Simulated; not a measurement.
**Random alloy of the polar orthorhombic (Pca2_1) HfO2-TiO2 line, x = 0.1875 (96 atoms): geometry optimisation**

How does random alloy of the polar orthorhombic (Pca2_1) HfO2-TiO2 line, x = 0.1875 (96 atoms) relax, and what do bonds, charges and levels look like afterwards?

Program: an electronic-structure code. Level of theory: Kohn-Sham DFT, PBE, PAW (set soft_2), plane waves. Results are calculated unless marked as measured.

Most raw output is cut from this account.

## (1) The starting structure

The cell holds 96 atoms: 26 Hf, 6 Ti and 64 O. Its edges and angles: a = 10.441 Å, b = 10.005 Å, c = 10.065 Å, α = 90.0°, β = 90.0°, γ = 90.0°. It derives from HfO2 (polar orthorhombic (Pca2_1) HfO2-TiO2) and TiO2, repeated 2×2×2. Polar orthorhombic (Pca2_1) HfO2-TiO2: 96 atoms, 6 of 32 Hf sites given to Ti at random, cell and internal coordinates interpolated linearly between the end members (Vegard's rule); not relaxed, displaced by a Gaussian of 0.02 Å. Lattice constants are starting values near those of PBE.

What the set-up can't give: The host structure and its lattice constant were typed by rule, without a check against the phase diagram. No spin–orbit coupling is included, so levels derived from the heavy atoms are approximate.

## (2) Single point at the start

A single point comes first, to see the forces before anything moves.

Contents of input.yaml:

```yaml
crystal:
  lattice:
    - [10.44092, 0.0, 0.0]
    - [0.0, 10.00506, 0.0]
    - [0.0, 0.0, 10.0645]
  atoms:
    - { symbol: Hf, position: [0.01861, 0.13128, 0.12895] }
    - { symbol: Hf, position: [0.48244, 0.36923, 0.37543] }
    - { symbol: Ti, position: [0.26884, 0.36598, 0.13063] }
    - { symbol: Hf, position: [0.23402, 0.13542, 0.37591] }
    - { symbol: O, position: [0.17938, 0.03023, 0.05525] }
    - { symbol: O, position: [0.31789, 0.46866, 0.30126] }
    - { symbol: O, position: [0.43008, 0.47017, 0.05081] }
    - { symbol: O, position: [0.07219, 0.0328, 0.304] }
    - { symbol: O, position: [0.36523, 0.23063, 0.00426] }
    - { symbol: O, position: [0.13471, 0.26746, 0.25555] }
    - { symbol: O, position: [0.11218, 0.26721, 0.00313] }
    - { symbol: O, position: [0.38488, 0.23066, 0.25447] }
    - { symbol: Hf, position: [0.01336, 0.13297, 0.6333] }
    - { symbol: Ti, position: [0.48592, 0.36712, 0.87824] }
    - { symbol: Hf, position: [0.26407, 0.37088, 0.6301] }
    - { symbol: Hf, position: [0.23328, 0.13288, 0.88417] }
    - { symbol: O, position: [0.18023, 0.03223, 0.5536] }
    - { symbol: O, position: [0.31933, 0.46672, 0.80231] }
    - { symbol: O, position: [0.4296, 0.47017, 0.55467] }
    - { symbol: O, position: [0.07178, 0.03157, 0.80476] }
    - { symbol: O, position: [0.36205, 0.2345, 0.50552] }
    - { symbol: O, position: [0.13593, 0.26898, 0.75435] }
    - { symbol: O, position: [0.11567, 0.27104, 0.50884] }
    - { symbol: O, position: [0.38382, 0.22911, 0.7535] }
    - { symbol: Hf, position: [0.01581, 0.63425, 0.13063] }
    - { symbol: Hf, position: [0.48063, 0.86689, 0.38165] }
    - { symbol: Ti, position: [0.26594, 0.86902, 0.12956] }
    - { symbol: Hf, position: [0.23412, 0.63287, 0.38081] }
    - { symbol: O, position: [0.18038, 0.53124, 0.05167] }
    - { symbol: O, position: [0.32072, 0.96924, 0.30524] }
    - { symbol: O, position: [0.4323, 0.96937, 0.05225] }
    - { symbol: O, position: [0.06878, 0.53185, 0.30315] }
    - { symbol: O, position: [0.36284, 0.73209, 0.00327] }
    - { symbol: O, position: [0.13784, 0.76711, 0.25693] }
    - { symbol: O, position: [0.11427, 0.76919, 0.00232] }
    - { symbol: O, position: [0.38682, 0.73348, 0.2526] }
    - { symbol: Hf, position: [0.01499, 0.63257, 0.62727] }
    - { symbol: Hf, position: [0.4851, 0.86919, 0.87829] }
    - { symbol: Hf, position: [0.26617, 0.86488, 0.62992] }
    - { symbol: Ti, position: [0.2314, 0.63474, 0.88081] }
    - { symbol: O, position: [0.17995, 0.52945, 0.55553] }
    - { symbol: O, position: [0.32377, 0.96529, 0.80546] }
    - { symbol: O, position: [0.43312, 0.96968, 0.55062] }
    - { symbol: O, position: [0.07165, 0.53064, 0.8018] }
    - { symbol: O, position: [0.36114, 0.7331, 0.50608] }
    - { symbol: O, position: [0.13531, 0.76904, 0.75223] }
    - { symbol: O, position: [0.11504, 0.76809, 0.50413] }
    - { symbol: O, position: [0.38631, 0.73374, 0.75599] }
    - { symbol: Hf, position: [0.51651, 0.13278, 0.13015] }
    - { symbol: Hf, position: [0.98568, 0.36796, 0.38136] }
    - { symbol: Hf, position: [0.76491, 0.36263, 0.13206] }
    - { symbol: Ti, position: [0.73869, 0.13338, 0.3798] }
    - { symbol: O, position: [0.67974, 0.03076, 0.05303] }
    - { symbol: O, position: [0.81785, 0.46797, 0.30102] }
    - { symbol: O, position: [0.93048, 0.46841, 0.05398] }
    - { symbol: O, position: [0.56967, 0.03297, 0.30342] }
    - { symbol: O, position: [0.8677, 0.22821, 0.00321] }
    - { symbol: O, position: [0.63823, 0.27305, 0.25401] }
    - { symbol: O, position: [0.61358, 0.26755, 0.00715] }
    - { symbol: O, position: [0.88595, 0.23336, 0.25386] }
    - { symbol: Ti, position: [0.51306, 0.13313, 0.631] }
    - { symbol: Hf, position: [0.98698, 0.36728, 0.87877] }
    - { symbol: Hf, position: [0.76658, 0.36798, 0.63056] }
    - { symbol: Hf, position: [0.73436, 0.13482, 0.88073] }
    - { symbol: O, position: [0.68365, 0.03322, 0.55431] }
    - { symbol: O, position: [0.81688, 0.4702, 0.80384] }
    - { symbol: O, position: [0.93155, 0.47109, 0.5522] }
    - { symbol: O, position: [0.57158, 0.02988, 0.80688] }
    - { symbol: O, position: [0.86095, 0.22848, 0.50122] }
    - { symbol: O, position: [0.63479, 0.26576, 0.75839] }
    - { symbol: O, position: [0.61287, 0.26532, 0.50671] }
    - { symbol: O, position: [0.88538, 0.22953, 0.75624] }
    - { symbol: Hf, position: [0.51669, 0.63163, 0.1328] }
    - { symbol: Hf, position: [0.98475, 0.87073, 0.381] }
    - { symbol: Hf, position: [0.76849, 0.86772, 0.12758] }
    - { symbol: Hf, position: [0.73919, 0.63141, 0.3796] }
    - { symbol: O, position: [0.67866, 0.53059, 0.05348] }
    - { symbol: O, position: [0.82039, 0.97032, 0.30656] }
    [... 12 atom lines left out ...]
    - { symbol: O, position: [0.9316, 0.97209, 0.55451] }
    - { symbol: O, position: [0.5717, 0.52925, 0.80128] }
    - { symbol: O, position: [0.86074, 0.73446, 0.50399] }
    - { symbol: O, position: [0.63918, 0.76644, 0.75363] }
    - { symbol: O, position: [0.61368, 0.76984, 0.50462] }
    - { symbol: O, position: [0.8869, 0.73203, 0.75485] }
kpoints:
  mp_grid: { grid: [2, 2, 2] }
hamiltonian:
  xc: pbe
scf:
  occupations: { method: fermi_dirac, width: 0.025 }
output:
  forces: true
```

The run is started by

```bash
dft run input.yaml --threads 6 --pin off --max-ram 76800MiB --backend cuda --events-out ev --progress --plain --runs-dir out
```

Elapsed: 4.5 s, on 1 × NVIDIA H100 80GB HBM3 with 6 threads of AMD EPYC 7R13 (Zen 3), shared host; peak memory 1.4 GiB.

That memory is the host's; the program planned up to 17.7 GiB on the GPU.

The run gave:

| Property | Result |
| --- | --- |
| free energy | -460227.1679 eV |
| free energy per atom | -4794.0330 eV/atom |
| SCF cycles | 12 |
| r.m.s. force component | 0.6563 eV/Å |
| longest force | 2.231 eV/Å |
| Fermi energy | 15.11 eV |

The r.m.s. force component of 0.66 eV/Å sets the starting point.

Neighbours are counted within 2.82 Å (O-Hf), 2.68 Å (O-Ti).

Length of the force by element and coordination:

| element | coordination | atoms | mean length of the force (eV/Å) | spread | least | most |
| --- | --- | --- | --- | --- | --- | --- |
| Hf | all | 26 | 1.11 | 0.472 | 0.190 | 1.91 |
| O | all | 64 | 0.982 | 0.547 | 0.0856 | 2.23 |
| O | 3 | 32 | 1.07 | 0.611 | 0.253 | 2.23 |
| O | 4 | 32 | 0.889 | 0.457 | 0.0856 | 1.95 |
| Ti | all | 6 | 0.889 | 0.286 | 0.478 | 1.29 |

## (3) Cell and atoms relaxed

Cell and atoms are freed together, to release stress as well as forces.

Changes to input.yaml since step 2:

```diff
@@ -15 +15,5 @@
   forces: true
+relax:
+  f_tol: 0.04
+  max_steps: 150
+  cell: {}
```

Run time: 47 s. Hardware: 1 × NVIDIA H100 80GB HBM3 with 6 threads; peak memory 1.6 GiB; 2.3 min of CPU time.

That memory is the host's; the program planned up to 18.2 GiB on the GPU.

The program notes that the band table was not solved further than the SCF left it.

The steps of the relaxation:

| step | energy less that of the first step (eV) | largest force component (eV/Å) | pressure (GPa) | volume (Å³) |
| --- | --- | --- | --- | --- |
| 1 | 0.0000 | 1.7608 | 4.71 | 1051.36 |
| 2 | -2.5830 | 0.7691 | -1.92 | 1072.80 |
| 3 | -3.3206 | 0.7309 | 1.13 | 1065.35 |
| 4 | -3.4594 | 0.3603 | 0.14 | 1070.13 |
| 5 | -3.4717 | 0.1720 | -0.34 | 1077.99 |
| 6 | -3.5042 | 0.1117 | -0.08 | 1076.86 |
| 7 | -3.5074 | 0.0395 | 0.00 | 1076.97 |
| 8* | -3.6570 | 0.0395 | 0.22 | 1076.97 |
| 9 | -3.6490 | 0.0207 | 0.02 | 1079.38 |
| 10 | -3.6461 | 0.0074 | 0.02 | 1080.18 |
| 11* | -3.6613 | 0.0074 | 0.04 | 1080.18 |
| 12 | -3.6557 | 0.0151 | 0.00 | 1081.44 |
| 13* | -3.6609 | 0.0151 | 0.00 | 1081.44 |

Relaxation steps marked * repeat the geometry before them on a plane-wave basis chosen anew for their cell, so energy and pressure can jump there.

| cell as run | before | after | change |
| --- | --- | --- | --- |
| a (Å) | 10.441 | 10.646 | +2.0 % |
| b (Å) | 10.005 | 10.026 | +0.2 % |
| c (Å) | 10.065 | 10.131 | +0.7 % |
| α (°) | 90.00 | 89.99 | -0.0 % |
| β (°) | 90.00 | 90.22 | +0.2 % |
| γ (°) | 90.00 | 89.90 | -0.1 % |
| volume (Å³/atom) | 10.95 | 11.27 | +2.9 % |

The atoms that moved most (Å, as changes of fractional coordinates times the final cell):

| atom | dx | dy | dz | length |
| --- | --- | --- | --- | --- |
| O35 | -0.153 | -0.270 | -0.121 | 0.333 |
| O60 | 0.193 | 0.170 | -0.156 | 0.300 |
| Ti52 | -0.200 | -0.151 | 0.123 | 0.279 |
| O11 | -0.134 | -0.181 | -0.099 | 0.246 |
| O70 | 0.101 | -0.123 | -0.178 | 0.239 |
| O10 | 0.182 | 0.060 | -0.128 | 0.231 |
| O24 | 0.157 | 0.135 | 0.094 | 0.227 |
| Ti14 | -0.137 | 0.107 | 0.136 | 0.220 |

The relaxation changed the energy by -38.1 meV/atom, and atoms moved by 0.13 Å r.m.s., 0.33 Å at most.

## (4) Local order after relaxation

Bonds before and after, by the cutoffs listed below:

| pair | bonds before | bonds after | mean before (Å) | mean after (Å) | spread before (Å) | spread after (Å) |
| --- | --- | --- | --- | --- | --- | --- |
| O-Hf | 182 | 182 | 2.137 | 2.170 | 0.082 | 0.113 |
| O-Ti | 42 | 38 | 2.138 | 2.055 | 0.082 | 0.139 |

Density 9.14 g/cm³, 11.27 Å³ an atom.

g(r), total and by pair (bins of 0.2 Å):

| r (Å) | total | O-O | O-Hf | O-Ti | Hf-Hf | Hf-Ti | Ti-Ti |
| --- | --- | --- | --- | --- | --- | --- | --- |
| 1.80 | 0.14 | 0.00 | 0.00 | 1.65 | 0.00 | 0.00 | 0.00 |
| 2.00 | 1.82 | 0.00 | 3.62 | 6.11 | 0.00 | 0.00 | 0.00 |
| 2.20 | 1.96 | 0.00 | 4.97 | 1.88 | 0.00 | 0.00 | 0.00 |
| 2.40 | 0.71 | 0.28 | 1.48 | 0.60 | 0.00 | 0.00 | 0.00 |
| 2.60 | 1.25 | 2.76 | 0.00 | 0.31 | 0.00 | 0.00 | 0.00 |
| 2.80 | 1.52 | 3.35 | 0.00 | 0.29 | 0.00 | 0.00 | 0.00 |
| 3.00 | 0.55 | 1.17 | 0.08 | 0.00 | 0.00 | 0.00 | 0.00 |
| 3.20 | 0.56 | 0.66 | 0.56 | 0.65 | 0.00 | 0.00 | 2.23 |
| 3.40 | 0.99 | 1.00 | 0.35 | 0.10 | 3.73 | 3.57 | 2.16 |
| 3.60 | 1.14 | 0.73 | 0.71 | 0.62 | 4.27 | 4.90 | 7.44 |
| 3.80 | 0.83 | 0.49 | 0.57 | 1.22 | 3.11 | 2.32 | 0.00 |
| 4.00 | 1.23 | 1.14 | 1.35 | 1.35 | 1.06 | 1.39 | 0.00 |
| 4.20 | 1.36 | 0.96 | 2.18 | 1.63 | 0.00 | 0.32 | 0.00 |
| 4.40 | 1.11 | 0.37 | 2.06 | 2.45 | 0.00 | 0.00 | 0.00 |
| 4.60 | 0.67 | 0.77 | 0.68 | 1.01 | 0.00 | 0.00 | 0.00 |
| 4.80 | 0.82 | 0.92 | 0.96 | 0.62 | 0.00 | 0.23 | 0.00 |
| 5.00 | 0.95 | 1.22 | 0.51 | 0.36 | 1.92 | 1.31 | 1.91 |
| 5.20 | 1.08 | 1.50 | 0.78 | 0.66 | 0.38 | 1.22 | 0.00 |
| 5.40 | 1.03 | 1.20 | 0.92 | 1.19 | 0.71 | 0.47 | 0.00 |
| 5.60 | 1.08 | 0.97 | 1.47 | 1.39 | 0.00 | 0.09 | 0.00 |
| 5.80 | 1.08 | 1.40 | 1.06 | 0.87 | 0.00 | 0.08 | 0.00 |
| 6.00 | 0.72 | 0.71 | 0.43 | 0.62 | 1.64 | 2.06 | 2.67 |
| 6.20 | 1.15 | 1.05 | 0.71 | 0.93 | 3.38 | 2.59 | 3.69 |
| 6.40 | 1.13 | 0.96 | 1.19 | 0.74 | 1.94 | 1.84 | 1.18 |
| 6.60 | 0.89 | 0.70 | 1.14 | 1.19 | 0.67 | 0.51 | 0.00 |
| 6.80 | 0.81 | 0.54 | 1.10 | 1.22 | 0.56 | 0.96 | 0.00 |
| 7.00 | 0.87 | 0.93 | 0.97 | 0.85 | 0.28 | 0.50 | 0.99 |
| 7.20 | 1.15 | 1.23 | 0.97 | 1.18 | 1.32 | 1.76 | 0.00 |

Bonds by pair of elements; cutoffs follow the first minimum of g(r), held within bounds set by covalent radii, and pairs that aren't listed don't count as bonded:

| pair A-B | cutoff (Å) | bonds | mean length (Å) | spread (Å) | shortest (Å) | B about A | A about B |
| --- | --- | --- | --- | --- | --- | --- | --- |
| O-Hf | 2.82 | 182 | 2.17 | 0.113 | 2.01 | 2.84 | 7 |
| O-Ti | 2.64 | 38 | 2.06 | 0.139 | 1.84 | 0.594 | 6.33 |

How many atoms have how many bonded neighbours:

| element | mean | 3 | 4 | 6 | 7 |
| --- | --- | --- | --- | --- | --- |
| Hf | 7 | 0 | 0 | 0 | 26 |
| O | 3.44 | 36 | 28 | 0 | 0 |
| Ti | 6.33 | 0 | 0 | 4 | 2 |

Bond angles, per cent of each kind in bins of 5°:

| angle (°) | O-Hf-O | Hf-O-Hf | O-Ti-O | Hf-O-Ti |
| --- | --- | --- | --- | --- |
| 65–70 | 3.1 | 0.0 | 2.0 | 0.0 |
| 70–75 | 21.4 | 0.0 | 18.6 | 0.0 |
| 75–80 | 9.3 | 0.0 | 9.8 | 0.0 |
| 80–85 | 11.9 | 0.0 | 7.8 | 0.0 |
| 85–90 | 6.6 | 0.0 | 9.8 | 0.0 |
| 90–95 | 4.2 | 1.6 | 6.9 | 0.0 |
| 95–100 | 0.5 | 10.0 | 3.9 | 9.0 |
| 100–105 | 0.2 | 14.7 | 5.9 | 14.1 |
| 105–110 | 3.5 | 25.3 | 3.9 | 20.5 |
| 110–115 | 6.0 | 13.2 | 5.9 | 9.0 |
| 115–120 | 7.7 | 2.6 | 2.0 | 10.3 |
| 120–125 | 2.4 | 14.2 | 2.9 | 11.5 |
| 125–130 | 3.9 | 16.8 | 1.0 | 21.8 |
| 130–135 | 2.4 | 1.6 | 0.0 | 3.9 |
| 135–140 | 2.6 | 0.0 | 2.9 | 0.0 |
| 140–145 | 0.2 | 0.0 | 3.9 | 0.0 |
| 145–150 | 3.7 | 0.0 | 1.0 | 0.0 |
| 150–155 | 0.9 | 0.0 | 0.0 | 0.0 |
| 155–160 | 1.8 | 0.0 | 2.0 | 0.0 |
| 160–165 | 7.5 | 0.0 | 2.0 | 0.0 |
| 165–170 | 0.2 | 0.0 | 3.9 | 0.0 |
| 170–175 | 0.0 | 0.0 | 3.9 | 0.0 |

Bond angles (no mean is given where the spread exceeds 20°):

| angle | count | mean (°) | spread (°) |
| --- | --- | --- | --- |
| O-Hf-O | 546 | - | - |
| Hf-O-Hf | 190 | 112 | 10.4 |
| O-Ti-O | 102 | - | - |
| Hf-O-Ti | 78 | 114 | 10.8 |
| Ti-O-Ti | 8 | 115 | 11.2 |

Bond length by coordination (bonds to H left out):

| element | coordination | atoms | mean bond length (Å) |
| --- | --- | --- | --- |
| O | 3 | 36 | 2.09 |
| O | 4 | 28 | 2.20 |
| Ti | 6 | 4 | 2.03 |
| Ti | 7 | 2 | 2.10 |

First main peaks of g(r), for some of the pairs, lie near 2.76 Å (O-O), 2.12 Å (O-Hf), 2.02 Å (O-Ti), 3.50 Å (Hf-Hf) and 3.62 Å (Hf-Ti). With the cutoffs above, all Hf atoms have 7, 56 % of O atoms have 3 and 67 % of Ti atoms have 6 bonded neighbours.

## (5) Single point at the relaxed geometry

The electronic structure is read at the final geometry, in a run of its own.

Contents of input.yaml:

```yaml
crystal:
  lattice:
    - [10.64615, 0.00887, -0.01991]
    - [0.0085, 10.0263, 0.00132]
    - [-0.01919, 0.00133, 10.13147]
  atoms:
    - { symbol: Hf, position: [0.01584, 0.13126, 0.12998] }
    - { symbol: Hf, position: [0.48643, 0.36596, 0.38499] }
    - { symbol: Ti, position: [0.27163, 0.37851, 0.13697] }
    - { symbol: Hf, position: [0.239, 0.13951, 0.37749] }
    [... 86 atom lines left out ...]
    - { symbol: O, position: [0.93219, 0.9644, 0.55808] }
    - { symbol: O, position: [0.56118, 0.51538, 0.81349] }
    - { symbol: O, position: [0.86381, 0.73026, 0.50385] }
    - { symbol: O, position: [0.64285, 0.75509, 0.75828] }
    - { symbol: O, position: [0.61309, 0.76823, 0.50935] }
    - { symbol: O, position: [0.89386, 0.73069, 0.75363] }
kpoints:
  mp_grid: { grid: [2, 2, 2] }
hamiltonian:
  xc: pbe
scf:
  occupations: { method: fermi_dirac, width: 0.025 }
output:
  forces: true
  stress: true
  populations: true
  dos:
    method: { smearing: { sigma: 0.08 } }
    de: 0.05
    projected: { site_lists: { Hf: [Hf], O: [O], Ti: [Ti] } }
  eigenvalues: true
  write_density: true
  write_potential: true
  volumetric_format: npy
```

The job ended after 9.4 s (1 × NVIDIA H100 80GB HBM3 with 6 threads; peak memory 2.9 GiB).

That memory is the host's; the program planned up to 20 GiB on the GPU.

The run gave:

- free energy: -460230.8288 eV
- free energy per atom: -4794.0711 eV/atom
- SCF cycles: 11
- pressure: 0.004146 GPa
- r.m.s. force component: 0.00366 eV/Å
- longest force: 0.01888 eV/Å
- Fermi energy: 14.75 eV
- gap (highest filled to lowest empty level): 2.739 eV
- spilling of the projection: 0.002613

Löwdin charges by element and coordination (they lack the spilled electrons, 0.031 e an atom on average):

| element | coordination | atoms | mean charge (e) | spread | least | most |
| --- | --- | --- | --- | --- | --- | --- |
| Hf | all | 26 | 1.44 | 0.0069 | 1.42 | 1.45 |
| O | all | 64 | -0.668 | 0.0146 | -0.701 | -0.633 |
| O | 3 | 36 | -0.661 | 0.0129 | -0.680 | -0.633 |
| O | 4 | 28 | -0.677 | 0.0114 | -0.701 | -0.657 |
| Ti | all | 6 | 1.40 | 0.014 | 1.38 | 1.42 |
| Ti | 6 | 4 | 1.39 | 0.0059 | 1.38 | 1.39 |
| Ti | 7 | 2 | 1.42 | 0.0029 | 1.41 | 1.42 |

States in the cell by windows of 1 eV, zero at the Fermi level; the larger projections on atomic orbitals stand beside the total:

| from (eV) | to (eV) | total | O p | Hf d | Ti d |
| --- | --- | --- | --- | --- | --- |
| -10 | -7 | 0.0 | 0.0 | 0.0 | 0.0 |
| -7 | -6 | 17.9 | 12.3 | 3.6 | 0.5 |
| -6 | -5 | 82.0 | 58.3 | 16.1 | 3.5 |
| -5 | -4 | 71.5 | 55.1 | 9.4 | 2.9 |
| -4 | -3 | 76.6 | 63.3 | 7.5 | 2.6 |
| -3 | -2 | 90.2 | 79.6 | 5.7 | 1.9 |
| -2 | -1 | 45.9 | 42.9 | 1.5 | 0.5 |
| -1 | 1 | 0.0 | 0.0 | 0.0 | 0.0 |
| 1 | 2 | 22.4 | 2.6 | 1.2 | 18.1 |
| 2 | 3 | 15.0 | 2.1 | 1.3 | 10.8 |
| 3 | 4 | 47.0 | 5.8 | 27.9 | 10.3 |
| 4 | 5 | 70.6 | 10.2 | 50.9 | 4.5 |

Between -26 and -10 eV lie 492 more states.

The stored curve holds about 876 of the 1132 electrons; the rest, give or take the few that broadening carries across the Fermi level, lie in deeper levels below its range.

The levels nearest the highest filled one (over half full), pooled over k-points and spins:

| level less the highest filled one (eV) | occupation |
| --- | --- |
| -0.0916 | 2 |
| -0.0827 | 2 |
| -0.0622 | 2 |
| -0.04 | 2 |
| -0.0379 | 2 |
| 0 | 2 |
| 2.74 | 0 |
| 2.74 | 0 |
| 2.75 | 0 |
| 2.75 | 0 |
| 2.75 | 0 |
| 2.76 | 0 |

Valence density in the ac plane at fractional y = 0.130, with atoms of Hf and Ti within 0.2 Å of it. It is the smooth field of the valence electrons, not physical close to the nuclei.

Values in e/Å³, 13 rows by 16 columns, each cell a mean:
```
 0  0  1  5  4  0  0  0  0  0  0  3  2  0  0  0
 0  0  2 19 14  1  0  0  0  0  2 20 13  1  0  0
 0  0  0  2  2  0  0  0  0  0  1  4  2  0  0  0
 2  1  0  0  0  0  0  1  1  0  0  0  0  0  0  1
21  5  0  0  0  0  0  3  8  2  0  0  0  0  0  5
 9  2  0  0  0  0  0  1  2  1  0  0  0  0  0  2
 0  0  0  1  0  0  0  0  0  0  0  1  0  0  0  0
 0  0  1 12 11  1  0  0  0  0  1  7  3  0  0  0
 0  0  1 11 10  1  0  0  0  0  1  4  2  0  0  0
 0  0  0  0  0  0  0  0  0  0  0  0  0  0  0  0
11  2  0  0  0  0  0  3 10  2  0  0  0  0  0  3
20  4  0  0  0  0  0  7 19  4  0  0  0  0  0  6
 1  0  0  0  0  0  0  0  1  0  0  0  0  0  0  0
```
Columns run along a (10.6 Å), rows up along c (10.1 Å). Atoms in or near the plane, at fractional coordinates: Hf at (0.02, 0.13), Hf at (0.24, 0.38), Hf at (0.02, 0.63), Hf at (0.23, 0.88), Hf at (0.51, 0.13), Ti at (0.72, 0.39), Ti at (0.51, 0.64), Hf at (0.73, 0.87).

Electrostatic potential energy in the ac plane at fractional y = 0.130, with atoms of Hf and Ti within 0.2 Å of it. With pseudopotentials it is smooth inside the atoms' cores, unlike the true potential.

Ten even steps from '0' (-26 eV) to '9' (19 eV), each cell a mean:
```
999986435789999999987556899999
999862000479999999862001589999
999850010278999999850010379999
999862000379999999851000379999
999986334789999999974223689999
888998778899998889988777899999
556899999999975457899999999986
002689999999851003799999999852
100489999999730002689999999730
001589999999852013799999999740
224789999999986457899999999874
778899888999998889998889999987
999987545789999999985446899999
999873001479999999851002699999
999861010168999999840001589999
999872000278999999862113799999
999986323689999999987557899999
888998777899998888999889999998
446899999999875456899999999975
002689999999741003689999999741
100589999998720101589999999730
001689999999730002689999999740
235799999999864235899999999864
778898888999987778999889999988
```
Columns run along a (10.6 Å; values clipped at the 3rd and 97th percentile), rows up along c (10.1 Å). Atoms in or near the plane, at fractional coordinates: Hf at (0.02, 0.13), Hf at (0.24, 0.38), Hf at (0.02, 0.63), Hf at (0.23, 0.88), Hf at (0.51, 0.13), Ti at (0.72, 0.39), Ti at (0.51, 0.64), Hf at (0.73, 0.87).

Mean Löwdin charges: Hf +1.44, O -0.67, Ti +1.40 e. The largest share in the top eV of filled states is O p (93 % of the projected weight), and in the lowest eV of empty states Ti d (80 % of the projected weight).

The surroundings of Hf73, picked at random, nearest first, numbered as they follow in the input and with coordinates relative to it.

| atom | x | y | z | distance (Å) | bonds | Löwdin charge (e) |
| --- | --- | --- | --- | --- | --- | --- |
| Hf73 | 0.00 | 0.00 | 0.00 | 0.00 | 7 | 1.43 |
| O7 | -0.88 | -1.67 | -0.79 | 2.04 | 3 | -0.64 |
| O36 | -1.31 | 1.04 | 1.25 | 2.09 | 4 | -0.68 |
| O83 | 0.98 | 1.35 | -1.27 | 2.09 | 4 | -0.67 |
| O80 | 0.58 | -1.01 | 1.76 | 2.11 | 3 | -0.67 |
| O77 | 1.78 | -1.00 | -0.73 | 2.16 | 3 | -0.67 |
| O82 | 1.33 | 1.39 | 1.27 | 2.30 | 4 | -0.67 |
| O33 | -1.79 | 1.03 | -1.28 | 2.43 | 4 | -0.70 |

The column of bonds counts only the pairs O-Hf within 2.82 Å, O-Ti within 2.64 Å; other neighbours, such as metal atoms beside each other in a compound, aren't counted, and periodic images can show an atom twice.

(Continued in part 2 of 2.)

[Logs are printed without paths, hosts, clocks, repeated set-up lines and the standing remarks that a program may print on its own settings, such as how far it seeks lower states.]

[Hosts, paths, dates, database ids (printed as entryN), source tags and the programs' standing remarks are cut or masked in the printed files.]
